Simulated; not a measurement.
**Ba chain started as a dimerised line: period, moment and channels by functional**

Wanted: the relaxed geometry and the open channels of the Ba chain started as a dimerised line, by several methods.

Calculated with an electronic-structure code; DFT PBE, plane waves, PAW; relaxation of a chain's period, in the first sound run; inputs show where later runs differ.

This is a report of a sequence of runs, with most program output left out.

## Step 1: Starting point

The cell holds 2 atoms: 2 Ba. Its edges and angles: a = 12.000 Å, b = 12.000 Å, c = 8.170 Å, α = 90.0°, β = 90.0°, γ = 90.0°. Vacuum lies along a and b. The structure's axis is c.

## Step 2: Relaxation of atoms and period, level PBE, cutoff 420 eV

Band widths follow the bond lengths, so the chain is relaxed first. The atoms and the third cell vector are free; the box across stays fixed as vacuum. Moments are seeded so that a magnetic state can form if it lies lower. A Fermi-Dirac smearing is set since the result may be a metal. The pressure printed is a third of the stress's trace over the whole box, vacuum included; only the stress along the axis is relaxed.

Input file input.yaml:

```yaml
crystal:
  lattice:
    - [12.0, 0.0, 0.0]
    - [0.0, 12.0, 0.0]
    - [0.0, 0.0, 8.17]
  atoms:
    - { symbol: Ba, position: [0.5, 0.5, 0.0], spin: 0.5 }
    - { symbol: Ba, position: [0.5, 0.5, 0.45], spin: 0.5 }
magnetization:
  spin_polarized: true
kpoints:
  mp_grid: { grid: [1, 1, 10] }
scf:
  occupations: { method: fermi_dirac, width: 0.05 }
hamiltonian:
  xc: pbe
relax:
  cell: { fix: [a, b, alpha, beta, gamma] }
  max_steps: 60
```

On the command line:

```bash
$ dft run input.yaml --threads 4 --pin off --max-ram 16384MiB --backend cpu --events-out ev --progress --plain --runs-dir out
```

Wall time 24 s (4 threads of Intel Xeon 6975P-C (Granite Rapids), shared host); peak memory 1.5 GiB.

The steps of the relaxation:

```tsv
step	energy less that of the first step (eV)	largest force component (eV/Å)	pressure (GPa)	volume (Å³)
1	0.0000	0.2497	0.00	1176.48
2	-0.0090	0.2051	0.00	1173.62
3	-0.0318	0.0698	0.00	1159.87
4	-0.0392	0.0071	0.00	1169.38
5	-0.0398	0.0053	0.00	1175.16
6*	-0.0398	0.0053	0.00	1175.16
```

Relaxation steps marked * repeat the geometry before them on a plane-wave basis chosen anew for their cell, so energy and pressure can jump there.

Forces are held to the 16 operations that the run works with; a distortion that breaks them can't arise in this run.

```tsv
cell as run	before	after	change
c (Å)	8.170	8.161	-0.1 %
```

The atoms that moved most (Å, along periodic axes as changes of fractional coordinates times the final cell, across vacuum about the mean position):

```tsv
atom	dx	dy	dz	length
Ba1	0.000	0.000	-0.211	0.211
Ba2	0.000	0.000	0.211	0.211
```

The relaxed structure:

```xyz
2
Lattice="12.0000 0.0000 0.0000 0.0000 12.0000 0.0000 0.0000 0.0000 8.1608" Properties=species:S:1:pos:R:3
Ba    6.0000    6.0000   -0.2105
Ba    6.0000    6.0000    3.8829
```

This step gave:

```yaml
energy_at_zero_smearing: -11896.1517 eV
total_moment: 1.655 μB
absolute_moment: 1.667 μB
cell_length_along_the_wire: 8.161 Å
```

Site moment by atom:

```tsv
atom	site moment (μB)
Ba1	0.354
Ba2	0.354
```

The cell's length comes to 8.161 Å with an absolute moment of 1.67 μB a cell. The two atoms stand evenly on a line, so the true period is half of it.

## Step 3: Bands of the perfect wire, level PBE, k-mesh 1×1×10

This step: DFT PBE, plane waves, PAW; channels and complex bands of a perfect chain.

At the relaxed period the Bloch states of the perfect chain are found at each energy: those that move forward count the open channels, and those that decay describe how a disturbance dies away inside the wire itself. An energy step of 0.035 eV is under the 0.039 eV that the program asks for its thermal average at 300 K.

Input file input.yaml:

```yaml
crystal:
  lattice:
    - [12.0, 0.0, 0.0]
    - [0.0, 12.0, 0.0]
    - [0.0, 0.0, 8.1607995343]
  atoms:
    - { symbol: Ba, position: [0.5, 0.5, 0.974201102], spin: 0.35 }
    - { symbol: Ba, position: [0.5, 0.5, 0.475798898], spin: 0.35 }
magnetization:
  spin_polarized: true
kpoints:
  mp_grid: { grid: [1, 1, 10] }
  band_path: { path: ["Γ", Z], npoints: 60 }
scf:
  occupations: { method: fermi_dirac, width: 0.05 }
hamiltonian:
  xc: pbe
output:
  transmission:
    e_range: [-2, 2]
    de: 0.035
    kmesh: [1, 1]
    reduced_basis: true
    leads: [[0, 0]]
  dos: { projected: true, e_range: [-6, 4] }
  write_potential: true
  write_density: true
  volumetric_format: npy
  elf: true
```

Elapsed: 2.2 min, on 4 threads; peak memory 1.7 GiB.

Numbers from this step:

| Item | Value |
| --- | --- |
| energy at zero smearing | -11896.1519 eV |
| channels at the energy nearest the Fermi level, spin up | 3 |
| channels at the energy nearest the Fermi level, spin down | 1 |
| conductance of the lead as this run defines it | 2.000 G₀ |
| band gap | 0 eV |

Open channels of the lead against energy, zero at the Fermi level:

```tsv
energy (eV)	spin up	spin down
-1.790	0	0
-1.685	1	0
-1.615	1	0
-1.510	1	0
-1.405	1	0
-1.300	1	0
-1.195	1	1
-1.090	1	1
-0.985	1	1
-0.915	1	1
-0.810	1	1
-0.705	1	1
-0.600	1	1
-0.495	1	1
-0.390	1	1
-0.285	3	1
-0.215	3	1
-0.110	3	1
-0.005	3	1
0.100	3	1
0.205	3	1
0.310	4	1
0.415	4	4
0.485	4	4
0.590	5	4
0.695	4	4
0.800	4	4
0.905	4	6
1.010	3	6
1.115	3	3
1.185	4	3
1.290	4	3
1.395	4	3
1.500	4	3
1.605	0	3
1.710	0	1
1.815	0	2
1.885	0	2
```

Spin up; the slowest values at each energy, most degenerate partners merged, listed up to 1.5 1/Å. The Im kz of the slowest decaying states by energy, zero at the Fermi level:

```tsv
energy (eV)	decay 1 (Å⁻¹)	decay 2 (Å⁻¹)	decay 3 (Å⁻¹)	decay 4 (Å⁻¹)
-2.000	0.178	0.577	0.700	0.896
-1.790	0.0819	0.544	0.661	0.862
-1.615	0.515	0.628	0.832	0.846
-1.405	0.477	0.587	0.794	0.808
-1.195	0.434	0.543	0.755	0.769
-0.985	0.384	0.497	0.712	0.726
-0.810	0.336	0.456	0.674	0.689
-0.600	0.263	0.403	0.625	0.640
-0.390	0.150	0.345	0.571	0.587
-0.215	0.291	0.521	0.537	0.659
-0.005	0.210	0.452	0.469	0.610
0.205	0.0692	0.367	0.386	0.556
0.415	0.250	0.275	0.491	0.654
0.590	0.109	0.422	0.617	0.749
0.800	0.258	0.569	0.708	0.787
1.010	0.0209	0.281	0.517	0.664
1.185	0.281	0.468	0.625	0.720
1.395	0.268	0.402	0.574	0.680
1.605	0.0416	0.124	0.125	0.244
1.815	0.104	0.204	0.206	0.207
```

Spin down; the slowest values at each energy, most degenerate partners merged, listed up to 1.5 1/Å. Im kz of the slowest decaying states against energy, zero at the Fermi level:

```tsv
energy (eV)	decay 1 (Å⁻¹)	decay 2 (Å⁻¹)	decay 3 (Å⁻¹)	decay 4 (Å⁻¹)
-2.000	0.300	0.671	0.735	0.938
-1.790	0.260	0.645	0.697	0.905
-1.615	0.220	0.621	0.664	0.877
-1.405	0.154	0.592	0.622	0.842
-1.195	0.560	0.578	0.804	0.822
-0.985	0.525	0.532	0.765	0.783
-0.810	0.491	0.493	0.730	0.748
-0.600	0.439	0.451	0.685	0.704
-0.390	0.383	0.403	0.636	0.655
-0.215	0.331	0.355	0.592	0.611
-0.005	0.260	0.284	0.532	0.552
0.205	0.166	0.180	0.463	0.484
0.415	0.377	0.401	0.545	0.667
0.590	0.283	0.312	0.490	0.630
0.800	0.0279	0.127	0.407	0.583
1.010	0.243	0.532	0.689	0.766
1.185	0.0768	0.231	0.485	0.651
1.395	0.0971	0.258	0.421	0.602
1.605	0.0893	0.257	0.344	0.548
1.815	0.188	0.190	0.242	0.244
```

The electronic bands at the labelled points (eV, zero at the Fermi level):

```tsv
point	up 10	up 11	up 12	up 13	down 9	down 10	down 11	down 12
Γ	-0.29	-0.29	0.23	0.59	-1.22	0.33	0.33	0.36
halfway	-0.14	-0.14	0.16	0.43	-0.94	0.47	0.47	0.49
Z	-0.73	0.23	0.23	0.25	-0.28	-0.27	0.79	0.79
```

Spin density in the ca plane at fractional y = 0.500, with atoms of Ba within 0.2 Å of it.

Ten even steps from '_' (-0.04 × 1e-2 e/Å³) to '@' (3.23 × 1e-2 e/Å³), each cell a mean:
```
______________________________________________
______________________________________________
______________________________________________
______________________________________________
______________________________________________
______________________________________________
________......________________........________
____....::::::....________....::::::::....____
__::----======----::____..--==========--::..__
::**##**++++++**##**..__==##****++++******--__
--@@%%++==--==++%%@@--..**@@**========##@@**__
::................::::::::................::::
::++==::::::::--==++::..==++--::::::::--++==..
--@@%%**++==++**@@@@::__**@@##++++++++%%@@**__
..==++++++==++++++--..__::++++++++++++++==::__
__..::----------::..____..::----------::::____
____..............__________............______
______________________________________________
______________________________________________
______________________________________________
______________________________________________
______________________________________________
______________________________________________
______________________________________________
```
Columns run along c (8.2 Å), rows up along a (12.0 Å). Atoms in or near the plane, at fractional coordinates: Ba at (0.97, 0.50), Ba at (0.48, 0.50).

Valence density in the ca plane at fractional y = 0.500, with atoms of Ba within 0.2 Å of it. It is the smooth field of the valence electrons, not physical close to the nuclei.

Ten steps, logarithmic in the rise over the least value, from '0' (0.0 e/Å³) to '9' (1.3 e/Å³), each cell a mean:
```
00000000000000000000000
00000000000000000000000
00000000000000000000000
00000000000000000000000
00000000000000000000000
00000000000000000000000
00000100000000001100000
11111111111111111111111
33222222233333222222333
76533333567775433334677
99754345799998643346899
99864346898899754457997
99854346899999743357999
98643334689997543345799
55433233455654333333456
22222222222222222222222
11111111110011111111110
00000000000000000000000
00000000000000000000000
00000000000000000000000
00000000000000000000000
00000000000000000000000
00000000000000000000000
00000000000000000000000
```
Columns run along c (8.2 Å), rows up along a (12.0 Å). Atoms in or near the plane, at fractional coordinates: Ba at (0.97, 0.50), Ba at (0.48, 0.50).

ELF in the ca plane at fractional y = 0.500, with atoms of Ba within 0.2 Å of it. It is the smooth field of the valence electrons, not physical close to the nuclei.

Ten even steps from '_' (0.00) to '@' (0.85), each cell a mean:
```
______________________________________________
______________________________________________
______________________________________________
________......________________........________
____..::--==--::..________..::--====--::..____
__..--++**##**++--..______::==**####**==::____
__..==##%%@@%%##==..____..--**%%@@@@%%++::..__
__..--**@@@@%%**--________::++%%@@@@%%==..____
....::==##%%##==............--**%%%%++::......
%%**--::==**==::--**%%%%##++::--**++----++##%%
@@@@##--::--::--##@@%%%%@@@@++::::::::++@@@@%%
::%%%%--......==@@%%..__++@@**::....::##@@==__
==@@%%--..::..==%%@@==--##@@**::::..::**@@**::
@@@@**::--==----**@@@@@@@@%%==::==--::==%%@@@@
++--::--**##++--::==++++==--::==####==::--==++
__..::++%%@@%%++::________..--##@@@@**--..____
__..==##@@@@@@##--..______::**%%@@@@%%++::____
__..==**%%%%%%**==..____..::++##%%%%##++::..__
__..::==++++++==::..______..--++++++==--..____
____....::::::....__________..::::::::..______
______________________________________________
______________________________________________
______________________________________________
______________________________________________
```
Columns run along c (8.2 Å), rows up along a (12.0 Å). Atoms in or near the plane, at fractional coordinates: Ba at (0.97, 0.50), Ba at (0.48, 0.50).

By hand: the program gives 1.0761 × 10^14 S/m² over the cell's cross-section of 144.00 Å² = 1.440 × 10^-18 m², so one cell conducts 1.550 × 10^-4 S. Divided by G0 = 2e²/h = 7.748 × 10^-5 S this is 2.00 G0, a resistance of 6.45 kΩ.

At the computed energy nearest the Fermi level there are 3 spin-up and 1 spin-down channels, and the thermal average gives 2.00 G₀.

## Step 4: The relaxed wire

This step: DFT RPBE, plane waves, PAW; relaxation of a chain's period.

The relaxation is repeated under another functional. RPBE strengthens the exchange enhancement and tends to longer, weaker bonds than PBE.

input.yaml, the sections that differ from step 3:

```yaml
crystal:
  lattice:
    - [12.0, 0.0, 0.0]
    - [0.0, 12.0, 0.0]
    - [0.0, 0.0, 8.17]
  atoms:
    - { symbol: Ba, position: [0.5, 0.5, 0.0], spin: 0.5 }
    - { symbol: Ba, position: [0.5, 0.5, 0.45], spin: 0.5 }
kpoints:
  mp_grid: { grid: [1, 1, 10] }
hamiltonian:
  xc: rpbe
relax:
  cell: { fix: [a, b, alpha, beta, gamma] }
  max_steps: 60
# magnetization, scf: as in step 3
# output: removed
```

Wall time 18 s (4 threads); peak memory 1.4 GiB; 65 s of CPU time.

Relaxation path:

```tsv
step	energy less that of the first step (eV)	largest force component (eV/Å)	pressure (GPa)	volume (Å³)
1	0.0000	0.2187	0.02	1176.48
2	-0.0061	0.1711	0.01	1177.09
3	-0.0164	0.0189	0.00	1179.89
4	-0.0167	0.0006	-0.01	1184.01
5*	-0.0167	0.0006	-0.01	1184.01
```

Relaxation steps marked * repeat the geometry before them on a plane-wave basis chosen anew for their cell, so energy and pressure can jump there.

Forces are held to the 16 operations that the run works with; a distortion that breaks them can't arise in this run.

```tsv
cell as run	before	after	change
c (Å)	8.170	8.222	+0.6 %
```

The atoms that moved most (Å, along periodic axes as changes of fractional coordinates times the final cell, across vacuum about the mean position):

```tsv
atom	dx	dy	dz	length
Ba1	0.000	0.000	-0.077	0.077
Ba2	0.000	0.000	0.077	0.077
```

The relaxed structure:

```xyz
2
Lattice="12.0000 0.0000 0.0000 0.0000 12.0000 0.0000 0.0000 0.0000 8.2223" Properties=species:S:1:pos:R:3
Ba    6.0000    6.0000   -0.0773
Ba    6.0000    6.0000    3.7773
```

The cell's length comes to 8.222 Å, +0.8 % against the first run, with an absolute moment of 1.99 μB a cell.

## Step 5: Bands of the perfect wire, level RPBE, k-mesh 1×1×10

This step: DFT RPBE, plane waves, PAW; channels and complex bands of a perfect chain.

The channels are counted again under RPBE, at the period that it gave.

Input file input.yaml:

```yaml
crystal:
  lattice:
    - [12.0, 0.0, 0.0]
    - [0.0, 12.0, 0.0]
    - [0.0, 0.0, 8.2222758517]
  atoms:
    - { symbol: Ba, position: [0.5, 0.5, 0.99059898], spin: 0.37 }
    - { symbol: Ba, position: [0.5, 0.5, 0.45940102], spin: 0.37 }
magnetization:
  spin_polarized: true
kpoints:
  mp_grid: { grid: [1, 1, 10] }
  band_path: { path: ["Γ", Z], npoints: 60 }
scf:
  occupations: { method: fermi_dirac, width: 0.05 }
hamiltonian:
  xc: rpbe
output:
  transmission:
    e_range: [-2, 2]
    de: 0.035
    kmesh: [1, 1]
    reduced_basis: true
    leads: [[0, 0]]
  dos: { projected: true, e_range: [-6, 4] }
```

Run time: 2 min. Hardware: 4 threads; peak memory 1.6 GiB.

Table of open channels of the lead by energy, zero at the Fermi level:

```tsv
energy (eV)	spin up	spin down
-1.685	0	0
-1.615	1	0
-1.510	1	0
-1.405	1	0
-1.300	1	0
-1.195	1	0
-1.090	1	0
-0.985	1	1
-0.915	1	1
-0.810	1	1
-0.705	0	1
-0.600	0	1
-0.495	0	1
-0.390	1	1
-0.285	1	0
-0.215	3	0
-0.110	3	0
-0.005	3	0
0.100	1	1
0.205	1	1
0.310	1	1
0.415	0	1
0.485	0	1
0.590	4	4
0.695	5	2
0.800	4	2
0.905	4	2
1.010	2	4
1.115	1	6
1.185	0	6
1.290	3	2
1.395	4	2
1.500	4	3
1.605	4	3
1.710	0	3
1.815	0	1
1.885	1	1
```

At the computed energy nearest the Fermi level there are 3 spin-up and 0 spin-down channels, and the thermal average gives 1.28 G₀.

## Step 6: The relaxed wire

This step: DFT LDA, plane waves, PAW; relaxation of a chain's period.

The relaxation is repeated under another functional. LDA has no gradient terms and tends to overbind, so it marks the short end of the likely bond lengths.

input.yaml, the sections that differ from step 5:

```yaml
crystal:
  lattice:
    - [12.0, 0.0, 0.0]
    - [0.0, 12.0, 0.0]
    - [0.0, 0.0, 8.17]
  atoms:
    - { symbol: Ba, position: [0.5, 0.5, 0.0], spin: 0.5 }
    - { symbol: Ba, position: [0.5, 0.5, 0.45], spin: 0.5 }
kpoints:
  mp_grid: { grid: [1, 1, 10] }
hamiltonian:
  xc: lda
relax:
  cell: { fix: [a, b, alpha, beta, gamma] }
  max_steps: 60
# magnetization, scf: as in step 5
# output: removed
```

Run time: 14 s. Hardware: 4 threads; peak memory 1.3 GiB; 51 s of CPU time.

The steps of the relaxation:

```tsv
step	energy less that of the first step (eV)	largest force component (eV/Å)	pressure (GPa)	volume (Å³)
1	0.0000	0.3567	-0.03	1176.48
2	-0.0232	0.3069	-0.03	1169.41
3	-0.0868	0.0438	-0.01	1119.61
4	-0.0876	0.0046	-0.01	1122.65
5*	-0.0875	0.0046	-0.01	1122.65
```

Relaxation steps marked * repeat the geometry before them on a plane-wave basis chosen anew for their cell, so energy and pressure can jump there.

Forces are held to the 16 operations that the run works with; a distortion that breaks them can't arise in this run.

```tsv
cell as run	before	after	change
c (Å)	8.170	7.796	-4.6 %
```

The atoms that moved most (Å, along periodic axes as changes of fractional coordinates times the final cell, across vacuum about the mean position):

```tsv
atom	dx	dy	dz	length
Ba1	0.000	0.000	-0.197	0.197
Ba2	0.000	0.000	0.197	0.197
```

The relaxed structure:

```
Ba
1.0
    12.00000    0.00000    0.00000
     0.00000   12.00000    0.00000
     0.00000    0.00000    7.79617
Ba
2
Direct
  0.50000 0.50000 0.97471
  0.50000 0.50000 0.47529
```

The cell's length comes to 7.796 Å, -4.5 % against the first run, with an absolute moment of 1.60 μB a cell. The two atoms stand evenly on a line, so the true period is half of it.

(Part 1 of 2 ends here.)

[Logs are printed without paths, hosts, clocks, repeated set-up lines and the standing remarks that a program may print on its own settings, such as how far it seeks lower states.]

[Hosts, paths, dates, database ids (printed as entryN), source tags and the programs' standing remarks are cut or masked in the printed files.]
